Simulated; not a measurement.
# Quasiparticle gap of InSe/InSe (GaSe type multilayer), part 3 of 3

Wanted: the gap of InSe/InSe (GaSe type multilayer) with a many-body correction, and the time that it takes.

PBEsol, then G0W0 on it, plane waves, PAW. Known limits of the many-body steps: finite bands, screening cutoff and k mesh; no spin-orbit coupling in G0W0; d shells not analysed; screening cutoff under 40 eV in some runs.

So far. Step 3 (The PBEsol band structure): Over mesh and path the gap is 1.181 eV, from k = (0.067, 0.067, 0.000) to k = Γ. The least direct gap found is 1.281 eV, at k = Γ. On the 6×6×1 mesh alone the same run gives 1.227 eV, so that mesh misses an edge of PBEsol: 1.227 − 1.181 = +0.046 eV. The program's warnings for this run: xc potential rough in thin density. Step 4 (One-shot GW): Over 6 of 7 irreducible mesh points the G0W0 gap is 2.151 eV, from k = (0.000, 0.167, 0.000) to k = Γ.

## 5. Spin-orbit coupling

This run has two-component orbitals with spin-orbit coupling.

This step: DFT, PBEsol with spin-orbit coupling, plane waves, PAW.

input.yaml

```yaml
crystal:
  lattice:
    - [3.9535541565, 0.0, 0.0]
    - [-1.9767770782, 3.4238783348, 0.0]
    - [0.0, 0.0, 50.3]
  atoms:
    - { symbol: In, position: [0.3333333333, 0.6666666667, 0.4460873894] }
    - { symbol: In, position: [0.3333333333, 0.6666666667, 0.3913623869] }
    - { symbol: Se, position: [0.6666666667, 0.3333333333, 0.4718284051] }
    - { symbol: Se, position: [0.6666666667, 0.3333333333, 0.3655531428] }
    - { symbol: In, position: [0.6666666667, 0.3333333333, 0.6086376131] }
    - { symbol: In, position: [0.6666666667, 0.3333333333, 0.5539126106] }
    - { symbol: Se, position: [0.3333333333, 0.6666666667, 0.6344468572] }
    - { symbol: Se, position: [0.3333333333, 0.6666666667, 0.5281715949] }
  periodic: [true, true, false]
kpoints:
  mp_grid: { grid: [6, 6, 1] }
  band_path:
    path:
      - [0.0, 0.0, 0.0]
      - [0.5, 0.0, 0.0]
      - [0.3333333333, 0.3333333333, 0.0]
      - [0.0666666667, 0.0666666667, 0.0]
    npoints: 1
hamiltonian:
  xc: pbesol
scf:
  occupations: { method: fermi_dirac, width: 0.02 }
  n_extra_bands: 12
magnetization:
  noncollinear: true
  spin_orbit: true
output:
  eigenvalues: true
  forces: true
  stress: true
```

Launch:

```sh
$ dft run input.yaml --threads 3 --pin off --max-ram 92160MiB --backend cuda --events-out ev --progress --plain --runs-dir out --devices 1 --max-vram 13GiB
```

Numbers of over 12 decimals in the logs are rounded to 6 here.

The program printed:

```text
[...]
GPUs: using 1 of 1 available (devices: 1).
[...]
non-collinear run that drives no moment, with spin-orbit: no starting moment large enough to seed its density (crystal.atoms[].spin), no starting occupations that ask for one, no magnetisation constraint and no magnetic field, so the semilocal B_xc is pinned to zero
[...]
GPU FFT provider: cuFFT
GPU libraries: cuBLAS 13.8.2, cuFFT 12.4.0, cuSOLVER 12.3.4
Crystal: 8 atoms, lattice volume = 680.885 Å³
Basis set: ecut = 420 eV, 13465 PW (Γ), exchange–correlation on 54×54×720 points (8 copies of the dense FFT grid, shifted against one another)
Bands: 128, of which v1, the nominal top of the filled ones, is band 116 counted from 1 (115 counted from 0)
Symmetry: 12 space group operations + 12 with time reversal
[...]
k-points: 7 of 36
Projection manifold: j_resolved (fully-relativistic pseudo-atomic orbitals)
[...]
GPU buffer pool allocated for 262440 grid points (all kernels)
[...]
SCF iter   1: F=—  HF=-43811.299320 eV  |F-HF|=—  |Δ(HF+E_count)|=         —  Δρ=1.70e-2  dr2=3.44e0  dr2_m=0.00e0 (ungated)  ethr=2.98e-3  |M|=0.00e0 ∫|m|=0.00e0 μB  |m|>n=0.0e0 m-floor=0.0e0 τ_xc=0.0e0  β_m=0.30  ⟨swp⟩=1.0  Hψ=3183  notcnv=0
[...]
spin=Noncollinear: Resta preconditioning applied to the charge; magnetization (m_x, m_y, m_z) channels mix plain (no charge-response kernel on spin).
[...]
site 3: m = (+0.0000, +0.0000, +0.0000) μB, |m| = 0.0000 μB  (R = 1.08 Å)
  site 4: m = (+0.0000, +0.0000, +0.0000) μB, |m| = 0.0000 μB  (R = 1.08 Å)
  site 5: m = (+0.0000, +0.0000, +0.0000) μB, |m| = 0.0000 μB  (R = 1.08 Å)
  site 6: m = (+0.0000, +0.0000, +0.0000) μB, |m| = 0.0000 μB  (R = 1.08 Å)
  site 7: m = (+0.0000, +0.0000, +0.0000) μB, |m| = 0.0000 μB  (R = 1.08 Å)
Free energy (F): -43810.362971 eV
[...]
Internal energy: -43810.362971 eV  (E = F + TS)
E sigma→0 (E₀):  -43810.362971 eV
Fermi energy:    -5.033168 eV
[...]
--- Forces (eV/Å), atoms counted from 1 ---
  atom   1  In    -0.00000000     0.00000000    -0.03296018
  atom   2  In    -0.00000000     0.00000000    -0.04549792
  atom   3  Se     0.00000000    -0.00000000    -0.01063281
  atom   4  Se     0.00000000    -0.00000000    -0.05829538
  atom   5  In     0.00000000     0.00000000     0.04549792
  atom   6  In     0.00000000    -0.00000000     0.03296018
  atom   7  Se    -0.00000000     0.00000000     0.05829538
  atom   8  Se    -0.00000000     0.00000000     0.01063281
  max |Σ_I F_I| component: 1.62e-17 eV/Å
--- 2D stress c σ (N/m, compression-positive) ---
        2.356327      -0.000000       0.000000
       -0.000000       2.356327       0.000000
        0.000000       0.000000       0.000000
  P = ½ c Tr σ = 2.3563 N/m
--- Band table (eV; the first three rows and the last of 7) ---
  k-point 0: bands = [... 112 lower, -6.1032, -6.1032, -5.6831, -5.6831, -4.4443, -4.4443, -3.6742, -3.6742, ... 8 higher]
  k-point 1: bands = [... 112 lower, -6.1769, -6.1769, -5.6588, -5.6588, -3.3590, -3.3590, -3.0859, -3.0859, ... 8 higher]
  k-point 2: bands = [... 112 lower, -6.4392, -6.4392, -6.3069, -6.3069, -3.7329, -3.7329, -3.4228, -3.4228, ... 8 higher]
  k-point 6: bands = [... 112 lower, -6.9952, -6.9952, -6.9036, -6.9036, -3.7792, -3.7792, -3.3871, -3.3871, ... 8 higher]
[key lines of the parts left out:]
SCF converged after 11 iterations
Magnetization: |M| = 0.0000 μB,  M = (+0.0000, +0.0000, +0.0000) μB
```

Wall time 15 s (1 × NVIDIA H100 80GB HBM3 (shared by 6 runs) with 3 threads of AMD EPYC 7R13 (Zen 3), shared host); peak memory 1.4 GiB; 23 s of CPU time.

Numbers from this step:

- gap: 1.164 eV
- valence top at: k = (0.067, 0.067, 0.000)
- conduction bottom at: Γ
- least direct gap: 1.239 eV
- cell height: 50.3 Å
- thickness between outer atoms: 13.53 Å
- ionisation potential (top face): 5.608 eV
- electron affinity (top face): 4.444 eV

Over mesh and listed points the gap is 1.164 eV, from k = (0.067, 0.067, 0.000) to k = Γ. The least direct gap found is 1.239 eV, at k = Γ. On the 6×6×1 mesh alone the same run gives 1.215 eV, so that mesh misses an edge of PBEsol+SOC: 1.215 − 1.164 = +0.051 eV. PBEsol+SOC against PBEsol: 1.164 − 1.181 = −0.017 eV, with the same mesh, set of files (read in its fully relativistic form for the spin-orbit run) and cutoff, and both edges at the same k points. The spin-orbit run sees mesh and listed points alone, so its gap is an upper bound: the coupling can move an edge off these points, and the change over the zone, its sign included where it is small, is not known.

## 6. The runs together

Each gap is the least one over the points named; times are wall times on shared hosts, not benchmarks. A G0W0 time includes the run's own self-consistent start. Runs with listed points see these and the mesh alone, so an edge that moves elsewhere is missed. Rows marked * are further runs, not shown as steps, whose inputs differ from the G0W0 step on the same start in the columns given; solver thresholds can differ too.

| level | mesh | files, cutoff | bands summed, screening | points | gap (eV) | valence top | conduction bottom | least direct gap (eV) | time |
| --- | --- | --- | --- | --- | --- | --- | --- | --- | --- |
| PBEsol | 6×6×1 | soft_2 PAW, 420 eV | - | mesh and path | 1.181 | (0.067, 0.067, 0.000) | Γ | 1.281 | 9.1 s |
| PBEsol+SOC | 6×6×1 | soft_2 PAW, 420 eV | - | mesh and listed points | 1.164 | (0.067, 0.067, 0.000) | Γ | 1.239 | 15 s |
| G0W0@PBEsol* | 6×6×1 | soft_2 PAW, 420 eV | 420, 38 eV | 6 of 7 irreducible mesh points | 2.114 | (0.000, 0.167, 0.000) | Γ | 2.137 | 74 s |
| G0W0@PBEsol | 6×6×1 | soft_2 PAW, 420 eV | 963, 70 eV | 6 of 7 irreducible mesh points | 2.151 | (0.000, 0.167, 0.000) | Γ | 2.152 | 1.7 min |

## 7. Summary of results

- PBEsol gap over mesh and path: 1.181 eV, from k = (0.067, 0.067, 0.000) to k = Γ
- G0W0@PBEsol gap over 6 of 7 irreducible mesh points: 2.151 eV, from k = (0.000, 0.167, 0.000) to k = Γ
- PBEsol+SOC gap over mesh and listed points: 1.164 eV
- GW settings: 6×6×1 mesh, 905 empty bands, screening to 70 eV
- known limits: finite bands, screening cutoff and k mesh; no spin-orbit coupling in G0W0; d shells not analysed; screening cutoff under 40 eV in some runs

Over 6 of 7 irreducible mesh points the G0W0 gap is 2.151 eV, from k = (0.000, 0.167, 0.000) to k = Γ. The PBEsol gap of this run on the mesh is 1.227 eV. The two states that bound the G0W0 gap lie that far apart at the start, so the correction of the gap is 2.151 − 1.227 = +0.924 eV. The valence state moves by −6.101 − (−5.681) = −0.420 eV and the conduction state by −3.950 − (−4.454) = +0.504 eV, on the run's own scale; with 420 bands the edge states move by −0.122 and +0.765 eV, so the split between the edges depends on the bands and cutoff. Over mesh and path, PBEsol puts the valence top at k = (0.067, 0.067, 0.000), where no G0W0 correction was computed. The G0W0 gap over the whole zone is therefore not known from this run; at its settings it can only be equal to or under the 2.151 eV found, and no correction is carried over from another point. For the start itself the gap is 1.181 eV over mesh and path and 1.227 eV on the mesh of the G0W0 run. From 420 bands and 38 eV to 963 bands and 70 eV the gap moves by 2.151 − 2.114 = +0.037 eV; bands and screening cutoff rise together, so their parts are not told apart. Two runs can't test a law of convergence, so the limit is not known. PBEsol+SOC against PBEsol: 1.164 − 1.181 = −0.017 eV, with the same mesh, set of files (read in its fully relativistic form for the spin-orbit run) and cutoff, and both edges at the same k points. The spin-orbit run sees mesh and listed points alone, so its gap is an upper bound: the coupling can move an edge off these points, and the change over the zone, its sign included where it is small, is not known. What spin-orbit coupling does to the G0W0 levels was not computed, so no sum with the G0W0 gap is formed. The G0W0 runs are scalar-relativistic. One-shot GW is known to converge slowly in bands for compounds with shallow d shells. The cell holds In; the filling of the d shell and its place against the gap were not analysed here. No pair of G0W0 runs that differ in the mesh alone is shown (6×6×1 is a supercell whose nearest images lie 24 Å apart), so the error from the mesh is not known here. G0W0 is shown with one set of atomic data (soft_2 PAW), so the error from the files is not known here. A screening cutoff under 40 eV is crude: G0W0@PBEsol with 420 bands at 38 eV.

[Paths, hosts, dates, memory and timing lines, banners, echoed tables and standing remarks are left out of the program output.]

[Logs are printed without paths, hosts, clocks, repeated set-up lines and the standing remarks that a program may print on its own settings, such as how far it seeks lower states.]

[Runs of the session that timed out or met a known fault of the program may be left out.]

[Cells called generated may have been cut or substituted from an entry of the Crystallography Open Database or the Materials Project.]

[Hosts, paths, dates, database ids (printed as entryN), source tags and the programs' standing remarks are cut or masked in the printed files.]
